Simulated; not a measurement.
# Quasiparticle gap of Ga2S3 (alpha (ferroelectric) quintuple layer)

How far does one-shot GW move the PBE gap of Ga2S3 (alpha (ferroelectric) quintuple layer)?

Method: PBE, then G0W0 on it, plane waves, PAW.

### 1. The starting structure

The cell holds 5 atoms: 3 S and 2 Ga. Cell: a = 3.646 Å, b = 3.646 Å, c = 35.100 Å, α = 90.0°, β = 90.0°, γ = 120.0°. Vacuum lies along c.

Structure file:

```cif
data_structure
_symmetry_space_group_name_H-M 'P 1'
_symmetry_Int_Tables_number 1
_cell_length_a 3.6458
_cell_length_b 3.6458
_cell_length_c 35.1000
_cell_angle_alpha 90.000
_cell_angle_beta 90.000
_cell_angle_gamma 120.000
_cell_volume 404.04
loop_
_atom_site_label
_atom_site_type_symbol
_atom_site_fract_x
_atom_site_fract_y
_atom_site_fract_z
_atom_site_occupancy
S1 S 0.00000 0.00000 0.58478 1
Ga2 Ga 0.33333 0.66667 0.55482 1
S3 S 0.33333 0.66667 0.49167 1
Ga4 Ga 0.66667 0.33333 0.44761 1
S5 S 0.00000 0.00000 0.41522 1
```

The structure was relaxed with PBE. The runs that relaxed it are not among those shown. The Coulomb interaction is cut off across the vacuum.

### 2. Bands along the symmetry lines

Levels along a band path, at the cheap level, show where the edges lie and whether the meshes to come will hold them.

This step: DFT, PBE, plane waves, PAW; PAW set soft_1.

File input.yaml:

```yaml
crystal:
  lattice:
    - [3.6458057, 0.0, 0.0]
    - [-1.82290285, 3.1573603534, 0.0]
    - [0.0, 0.0, 35.1]
  atoms:
    - { symbol: S, position: [0.0, 0.0, 0.5847783428] }
    - { symbol: Ga, position: [0.3333333333, 0.6666666667, 0.5548184617] }
    - { symbol: S, position: [0.3333333333, 0.6666666667, 0.4916661319] }
    - { symbol: Ga, position: [0.6666666667, 0.3333333333, 0.4476090537] }
    - { symbol: S, position: [0.0, 0.0, 0.4152216572] }
  periodic: [true, true, false]
kpoints:
  mp_grid: { grid: [6, 6, 1] }
  band_path:
    path:
      - [0, 0, 0]
      - [0.5, 0, 0]
      - [0.3333333333333, 0.3333333333333, 0]
      - [0, 0, 0]
    npoints: 10
hamiltonian:
  xc: pbe
  pseudopotentials: { kind: paw, paw: { folder: soft_1 } }
scf:
  occupations: { method: fermi_dirac, width: 0.02 }
  n_extra_bands: 5
output:
  eigenvalues: true
  write_density: true
  write_potential: true
  elf: true
  volumetric_format: npy
```

On the command line:

```
$ dft run input.yaml --threads 4 --pin off --max-ram 17510MiB --backend cpu --events-out ev --progress --plain --runs-dir out
```

Numbers of over 12 decimals in the logs are rounded to 6 here.

Output:

```text
scf.n_extra_bands = 5 over 22 filled bands (N_el = 44.0): the run solves 27 bands
Engine: dft, aarch64-unknown-linux-gnu
Pseudopotentials: kind: paw
Pseudopotential: S, paw, valence charge 6, recommended cutoff 420 eV (normal), soft_1/S.paw
Pseudopotential: Ga, paw, valence charge 13, recommended cutoff 420 eV (normal), soft_1/Ga.paw
Functional definition: PBE
  parameter kappa = 0.804
  parameter beta = 0.066725
  exchange = pbe_x(kappa = kappa, mu = beta*pi^2/3)
  correlation = pbe_c(beta = beta)
Crystal: 5 atoms, lattice volume = 404.040 Å³
Basis set: ecut = 420 eV, 7797 PW (Γ)
Bands: 27, of which v1, the nominal top of the filled ones, is band 22 counted from 1 (21 counted from 0)
Symmetry: 6 space group operations
Space group: P3m1 (ITA 156), of the structure as read, at distance tolerance 7.4e-5 Å
k-points: 7 of 36 (time reversal used)
Non-local potential: S, projectors of the file, l = 0: 2, l = 1: 2, l = 2: 1
Non-local potential: Ga, projectors of the file, l = 0: 2, l = 1: 2, l = 2: 3, l = 3: 1
PAW form: soft (Blöchl's): semilocal exchange-correlation on the pseudo side does not see the compensation charge
PAW one-centre angular grid: S, 110 points (default); XC on 64 Gauss nodes
PAW one-centre angular grid: Ga, 590 points (default); XC on 64 Gauss nodes
Initial density: superposition of atomic densities (neutral atoms: chi_scale 0, normalization atom)
Initial wavefunctions: pseudopotential atomic-orbital guess
Functional: x = pbe(κ = 0.804, μ = 0.219515), c = pbe(β = 0.066725)
SCF iter   1: F=—  HF=-10276.095305 eV  |F-HF|=—  |Δ(HF+E_count)|=         —  Δρ=2.53e-2  dr2=3.52e0  ethr=3.10e-3  ⟨swp⟩=14.9  Hψ=1512  notcnv=0
preconditioner: auto → Resta (q_TF=auto, 1.885 Å⁻¹)  ε∞=1.9  [insulator: Δε(μ)=2.481 eV  Ē_g=13.289 eV  σ=0.020 eV  W_gap=1.00  n_scr=20 (ndim 8)  ℏωp=12.3 eV  f_vac=0.721  D(μ)=0.00/eV (n_scr^D=0)  ε∞_Penn≈1.9  vacuum switching on, ρ_ref=1.3e-2 e/Å³]
SCF iter   2: F=—  HF=-10275.443927 eV  |F-HF|=—  |Δ(HF+E_count)|=   6.51e-1  Δρ=1.27e-2  dr2=2.40e0  ethr=3.10e-3  ⟨swp⟩=5.1  Hψ=532  notcnv=0  defer=7
SCF iter   3: F=—  HF=-10275.465162 eV  |F-HF|=—  |Δ(HF+E_count)|=   2.12e-2  Δρ=9.41e-3  dr2=2.14e0  ethr=3.10e-3  ⟨swp⟩=4.4  Hψ=350  notcnv=0  defer=6
SCF iter   4: F=—  HF=-10275.246593 eV  |F-HF|=—  |Δ(HF+E_count)|=   2.19e-1  Δρ=4.46e-3  dr2=7.69e-2  ethr=3.10e-3  ⟨swp⟩=3.4  Hψ=305  notcnv=0  defer=7
SCF iter   5: F=—  HF=-10275.242295 eV  |F-HF|=—  |Δ(HF+E_count)|=   4.30e-3  Δρ=1.08e-3  dr2=8.22e-3  ethr=1.75e-4  ⟨swp⟩=4.4  Hψ=447  notcnv=0  defer=7
SCF iter   6: F=—  HF=-10275.242104 eV  |F-HF|=—  |Δ(HF+E_count)|=   1.91e-4  Δρ=3.40e-4  dr2=1.44e-3  ethr=1.87e-5  ⟨swp⟩=4.9  Hψ=434  notcnv=0  defer=7
SCF iter   7: F=—  HF=-10275.241940 eV  |F-HF|=—  |Δ(HF+E_count)|=   1.64e-4  Δρ=1.45e-4  dr2=6.64e-5  ethr=3.28e-6  ⟨swp⟩=3.3  Hψ=350  notcnv=0  defer=7
SCF iter   8: F=—  HF=-10275.242007 eV  |F-HF|=—  |Δ(HF+E_count)|=   6.74e-5  Δρ=3.82e-5  dr2=1.94e-5  ethr=1.51e-7  ⟨swp⟩=3.4  Hψ=470  notcnv=0  defer=7
SCF iter   9: F=—  HF=-10275.242009 eV  |F-HF|=—  |Δ(HF+E_count)|=   1.96e-6  Δρ=1.63e-5  dr2=1.45e-6  ethr=4.40e-8  ⟨swp⟩=2.1  Hψ=354  notcnv=0  defer=7
SCF iter  10: F=—  HF=-10275.242010 eV  |F-HF|=—  |Δ(HF+E_count)|=   8.28e-7  Δρ=6.59e-6  dr2=2.16e-7  ethr=3.29e-9  ⟨swp⟩=3.0  Hψ=429  notcnv=0  defer=7
SCF iter  11: F=-10275.242010 eV  HF=-10275.242010 eV  |F-HF|=3.87e-9  |Δ(HF+E_count)|=   9.31e-8  Δρ=1.43e-6  dr2=1.60e-8  ethr=2.27e-10  ⟨swp⟩=16.9  Hψ=970  notcnv=0
SCF 1 converged in 11 iterations: F = -10275.242010 eV  dr2 = 1.60e-8
  greatest PAW one-centre occupation: 0.996 electrons in one spin orbital (limit 2), on the Ga atom at site 3 (counted from 0), in its partial waves of l = 2
NSCF: frozen V_eff on 31 k-points
WARN: The output density's exchange-correlation potential varies sharply where the density is thin. Do not read a vacuum level from v_tot or v_xc, or from such a field of the output density. On a cell that repeats whose density bears no net charge and no dipole along the vacuum's axis use v_es (v_loc + v_h of the components); under efield.dipole_correction with no amplitude use v_es + v_field, which holds any externa [...]
SCF converged after 11 iterations
Free energy (F): -10275.242010 eV
Harris-Foulkes:  -10275.242010 eV  (|F-HF|=3.87e-9)
Internal energy: -10275.242010 eV  (E = F + TS)
E sigma→0 (E₀):  -10275.242010 eV
Fermi energy:    -5.279581 eV
--- Per-component energies (eV) ---
  E_band       = -684.335845
  E_kinetic    = 537.954787
  E_local      = -98898.530027  (includes V_loc(G=0)·N_el)
  E_nonlocal   = -78.545577
  E_hartree    = 49482.721977
  E_xc         = -390.831538
  E_vxc        = -356.891634  (∫ρ·V_xc dr)
  E_paw        = -5814.806681  (= ΣΔE_a)
  E_vpaw       = -853.771655  (= ΣTr[D̂ρ^β])
  E_aug_tail   = -0.000422  (compensation charges beyond the density's cutoff)
  E_ewald      = 44886.795469
  E_smearing   = -0.000000  (= −TS)
  E_closure    = -0.000000  (closes the sum)
  Σ components = -10275.242010   (vs F -10275.242010, Δ=0.00e0)
--- Band table (eV; the first three rows and the last of 7) ---
  k-point 0: bands = [... 18 lower, -6.4486, -6.4486, -6.3178, -6.3178, -4.4746, -3.2067, -1.6441 (-1.6441°), -1.1248, ... 1 higher]
  k-point 1: bands = [... 18 lower, -7.2608, -7.1446, -6.8269, -6.1204, -3.5697, -2.7254, -1.8003 (-1.8003°), -0.8297, ... 1 higher]
  k-point 2: bands = [... 18 lower, -7.9891, -7.8760, -6.9382, -6.2622, -3.9867, -3.4186, -2.3134, -0.6630, ... 1 higher]
  k-point 6: bands = [... 18 lower, -8.7531, -8.4566, -7.9700, -6.4649, -3.5364, -2.8322, -1.3622, -0.3731, ... 1 higher]
  ° read free of the cell's end (the report's vacuum.weakly_bound_levels)
```

It took 7 s on 4 threads of Arm Neoverse V2, shared host; peak memory 0.63 GiB; 26 s of CPU time.

Numbers from this step:

* filled bands: 22
* gap: 1.646 eV
* valence top at: k = (0.150, 0.000, 0.000)
* conduction bottom at: Γ
* least direct gap: 1.843 eV
* cell height: 35.1 Å
* thickness between outer atoms: 5.951 Å
* ionisation potential (top face): 5.426 eV
* electron affinity (top face): 3.780 eV

The gap is indirect, with the least direct gap 0.20 eV higher.

The electronic bands at the labelled points (eV, zero at the top of the highest nominally filled band):

| point | band 19 | band 20 | band 21 | band 22 | band 23 | band 24 | band 25 | band 26 |
| --- | --- | --- | --- | --- | --- | --- | --- | --- |
| Γ | -0.33 | -0.33 | -0.20 | -0.20 | 1.65 | 2.91 | 4.48 | 5.00 |
| halfway | -1.57 | -1.43 | -0.80 | -0.05 | 2.48 | 3.10 | 4.11 | 5.46 |
| M | -2.20 | -2.04 | -0.78 | -0.24 | 1.84 | 2.21 | 3.40 | 5.22 |
| halfway | -2.44 | -2.25 | -1.27 | -0.40 | 2.49 | 2.94 | 4.14 | 5.39 |
| K | -2.63 | -2.34 | -1.85 | -0.34 | 2.58 | 3.29 | 4.76 | 5.75 |
| halfway | -2.39 | -1.07 | -0.86 | -0.50 | 2.91 | 3.50 | 4.44 | 4.91 |
| Γ | -0.33 | -0.33 | -0.20 | -0.20 | 1.65 | 2.91 | 4.48 | 5.00 |

Electrostatic potential energy in the ca plane at fractional y = 0.667, with atoms of Ga and S within 0.2 Å of it. With pseudopotentials it is smooth inside the atoms' cores, unlike the true potential.

Values in eV, 6 rows by 16 columns, each cell a mean:
```
  1   1   1   1   1   1  -1  -7  -9  -5  -2  -2  -5  -8  -3  -1
  1   1   1   1   1   1  -1  -5  -8  -5  -2  -3  -6  -7  -2  -1
  1   1   1   1   1   1   0  -2  -4  -9 -17  -8 -12  -8  -2  -1
  1   1   1   1   1   1   0  -1  -2 -20 -30 -13   0 -10  -2  -1
  1   1   1   1   1   1   0  -1  -3 -17 -29 -13  -3 -10  -2  -1
  1   1   1   1   1   1   0  -3  -5  -6  -9  -6 -12  -7  -2  -1
```
Columns run along c (16.0 Å, from fractional 0.20 to 0.66 of the cell; values clipped at the 3rd and 97th percentile), rows up along a (3.6 Å). Atoms in or near the plane, at fractional coordinates: Ga at (0.55, 0.33), S at (0.49, 0.33).

Valence density in the ca plane at fractional y = 0.667, with atoms of Ga and S within 0.2 Å of it. It is the smooth field of the valence electrons, not physical close to the nuclei.

Values in e/Å³, 6 rows by 16 columns, each cell a mean:
```
 0  0  0  0  0  0  0  0  0  0  0  0  0  0  0  0
 0  0  0  0  0  0  0  0  0  0  0  0  0  0  0  0
 0  0  0  0  0  0  0  0  0  0  1  0  1  0  0  0
 0  0  0  0  0  0  0  0  0  1  1  1 15  0  0  0
 0  0  0  0  0  0  0  0  0  1  1  1  8  0  0  0
 0  0  0  0  0  0  0  0  0  0  0  0  0  0  0  0
```
Columns run along c (16.0 Å, from fractional 0.20 to 0.66 of the cell), rows up along a (3.6 Å). Atoms in or near the plane, at fractional coordinates: Ga at (0.55, 0.33), S at (0.49, 0.33).

### 3. G0W0 on the 6×6×1 mesh

G0W0 replaces the xc potential by the self-energy, built once from these orbitals. Only a window of levels is corrected, while the sums run over the empty bands that the input names. This step takes PAW set soft_1 files.

This step: G0W0 on PBE, plane waves, PAW; PAW set soft_1.

input.yaml, the sections that differ from step 2:

```yaml
kpoints:
  mp_grid: { grid: [6, 6, 1] }
scf:
  occupations: { method: fixed }
  convergence: { dr2_threshold: 1.0e-10 }
gw:
  n_empty_bands: 480
  ecut_chi: 65.0
  qp_bands: [v2, c2]
  qp_kpoints: band_edges
  screening: { model: contour_deformation }
# crystal, hamiltonian: as in step 2
# output: removed
```

Output:

```text
[...]
Crystal: 5 atoms, lattice volume = 404.040 Å³
Basis set: ecut = 420 eV, 7797 PW (Γ)
Bands: 27, of which v1, the nominal top of the filled ones, is band 22 counted from 1 (21 counted from 0)
Symmetry: 6 space group operations
[...]
k-points: 7 of 36 (time reversal used)
[...]
SCF iter   1: F=—  HF=-10276.096191 eV  |F-HF|=—  |Δ(HF+E_count)|=         —  Δρ=2.50e-2  dr2=3.43e0  ethr=3.10e-3  ⟨swp⟩=7.6  Hψ=1009  notcnv=0  defer=21
[...]
SCF iter  14: F=-10275.242010 eV  HF=-10275.242010 eV  |F-HF|=1.04e-10  |Δ(HF+E_count)|=  2.16e-10  Δρ=1.07e-7  dr2=5.17e-11  ethr=1.00e-12  ⟨swp⟩=18.3  Hψ=1403  notcnv=0
SCF 1 converged in 14 iterations: F = -10275.242010 eV  dr2 = 5.17e-11
[...]
NSCF: frozen V_eff on 7 k-points
G₀W₀ screening: q 1/7
[... further progress lines ...]
SCF converged after 14 iterations
Free energy (F): -10275.242010 eV
[...]
Internal energy: -10275.242010 eV  (E = F + TS)
E sigma→0 (E₀):  -10275.242010 eV
Fermi energy:    -6.120447 eV
[...]
--- Band table (eV; the first three rows and the last of 7) ---
  k-point 0: bands = [... 18 lower, -6.4487, -6.4487, -6.3178, -6.3178, -4.4747, -3.2067, -1.6441 (-1.6442°), -1.1248, ... 1 higher]
  k-point 1: bands = [... 18 lower, -7.2609, -7.1446, -6.8269, -6.1204, -3.5698, -2.7255, -1.8004 (-1.8004°), -0.8298, ... 1 higher]
  k-point 2: bands = [... 18 lower, -7.9891, -7.8761, -6.9383, -6.2622, -3.9868, -3.4187, -2.3134, -0.6630, ... 1 higher]
  k-point 6: bands = [... 18 lower, -8.7532, -8.4567, -7.9701, -6.4649, -3.5365, -2.8323, -1.3623, -0.3732, ... 1 higher]
  ° read free of the cell's end (the report's vacuum.weakly_bound_levels)
--- G₀W₀: contour deformation, 6 samples at zero and on the imaginary axis and 2 off it, 36 q-points, 480 empty bands' worth ---
  eigenvalues of the whole cell's RPA ε∞ on this k-mesh (on a slab, of 1 + 4πα/V) = 1.2073, 2.6159, 2.6159; static W/v taken at q = 0 is 0.550665
  bands read: the sum over 502 bands ends inside a degenerate multiplet in 1 slot, whose members it reads at an even weight; the widest, k=0: bands 502 to 503 (counted from 1) at 1/2 each
  gw.qp_kpoints: band_edges: 6 of 7 stored k-points solved, in 1 pass; an edge of the gap read off the rows below is read off those points alone
    valence top: of the k-points left out ik 4 came nearest to being solved in a further pass, in band 22 (counted from 1, as in the quasiparticle table): it holds the edge there only if its correction is more favourable than any solved in that band by at least 0.504 eV; those differ by 0.076 eV
    conduction bottom: of the k-points left out ik 4 came nearest to being solved in a further pass, in band 23 (counted from 1, as in the quasiparticle table): it holds the edge there only if its correction is more favourable than any solved in that band by at least 1.142 eV; those differ by 0.222 eV
    ik  band        ε_KS         Σx   Σc(E_QP)       V_xc       Z   E_QP_lin       E_QP  E_QP is
     0    21     -6.3178   -18.7194     2.1699   -15.9871  0.7423    -6.8875    -6.8803  root
     0    22     -6.3178   -18.7194     2.1699   -15.9871  0.7423    -6.8875    -6.8803  root
     0    23     -4.4747   -10.2274    -3.2606   -14.3196  0.7791    -3.6310    -3.6431  root
     0    24     -3.2067   -10.3623    -3.5331   -14.7603  0.7765    -2.3266    -2.3419  root
     1    21     -6.8269   -17.7456     2.3490   -14.7759  0.7304    -7.4588    -7.4476  root
     1    22     -6.1204   -18.6815     2.0828   -16.0609  0.7435    -6.6645    -6.6583  root
     1    23     -3.5698   -10.6201    -3.4887   -15.0360  0.7675    -2.6241    -2.6425  root
     1    24     -2.7255    -9.9722    -3.6864   -14.5237  0.7643    -1.8420    -1.8604  root
     2    21     -6.9383   -17.7062     2.4054   -14.6824  0.7226    -7.5689    -7.5566  root
     2    22     -6.2622   -18.6351     2.1409   -15.9284  0.7418    -6.8352    -6.8280  root
     2    23     -3.9868    -9.3982    -3.3195   -13.5018  0.7758    -3.1915    -3.2027  root
     2    24     -3.4187    -9.5156    -3.5830   -13.9384  0.7715    -2.5640    -2.5790  root
     3    21     -6.8996   -17.6842     2.4298   -14.6336  0.7204    -7.5329    -7.5204  root
     3    22     -6.3647   -18.6235     2.1808   -15.8613  0.7406    -6.9538    -6.9460  root
     3    23     -4.2794    -9.5273    -3.1818   -13.4410  0.7767    -3.5385    -3.5476  root
     3    24     -3.9078    -9.4642    -3.4433   -13.7381  0.7765    -3.0640    -3.0772  root
     5    21     -7.3244   -18.0289     2.3366   -15.0783  0.7271    -7.9510    -7.9384  root
     5    22     -6.5547   -17.8571     2.3189   -14.9243  0.7305    -7.1789    -7.1686  root
     5    23     -3.5430    -9.9608    -3.3132   -14.0629  0.7682    -2.7419    -2.7542  root
     5    24     -3.0692   -10.0811    -3.6494   -14.6703  0.7635    -2.1075    -2.1294  root
     6    21     -7.9701   -18.1620     2.3729   -15.1752  0.7232    -8.5979    -8.5840  root
     6    22     -6.4649   -17.9200     2.3550   -14.9534  0.7289    -7.0867    -7.0765  root
     6    23     -3.5365    -8.9273    -3.3718   -13.0043  0.7727    -2.8217    -2.8313  root
     6    24     -2.8323   -10.2003    -3.7727   -14.9613  0.7602    -1.8177    -1.8439  root
```

It took 5.7 min on 4 threads; peak memory 5.1 GiB.

Numbers from this step:

```
bands summed                                 : 502
plane waves in the screening matrix          : 521
q-points in the mesh                         : 36
G0W0 gap on the mesh                         : 3.015 eV
k of the valence top                         : 0, 0.1667, 0
k of the conduction bottom                   : 0, 0, 0
starting gap on the mesh                     : 1.646 eV
Z at the valence top                         : 0.7435
Z at the conduction bottom                   : 0.7791
least direct G0W0 gap on the computed points : 3.237 eV
```

The gap on the mesh goes from 1.65 eV to 3.02 eV, a correction of +1.37 eV. Between the two edge states, bare exchange in place of the xc potential would open the gap by 6.71 eV, and correlation takes back 5.34 eV.

[end of part 1 of 2]

[Paths, hosts, dates, memory and timing lines, banners, echoed tables and standing remarks are left out of the program output.]

[Logs are printed without paths, hosts, clocks, repeated set-up lines and the standing remarks that a program may print on its own settings, such as how far it seeks lower states.]

[Runs of the session that timed out or met a known fault of the program may be left out.]

[Cells called generated may have been cut or substituted from an entry of the Crystallography Open Database or the Materials Project.]

[Hosts, paths, dates, database ids (printed as entryN), source tags and the programs' standing remarks are cut or masked in the printed files.]
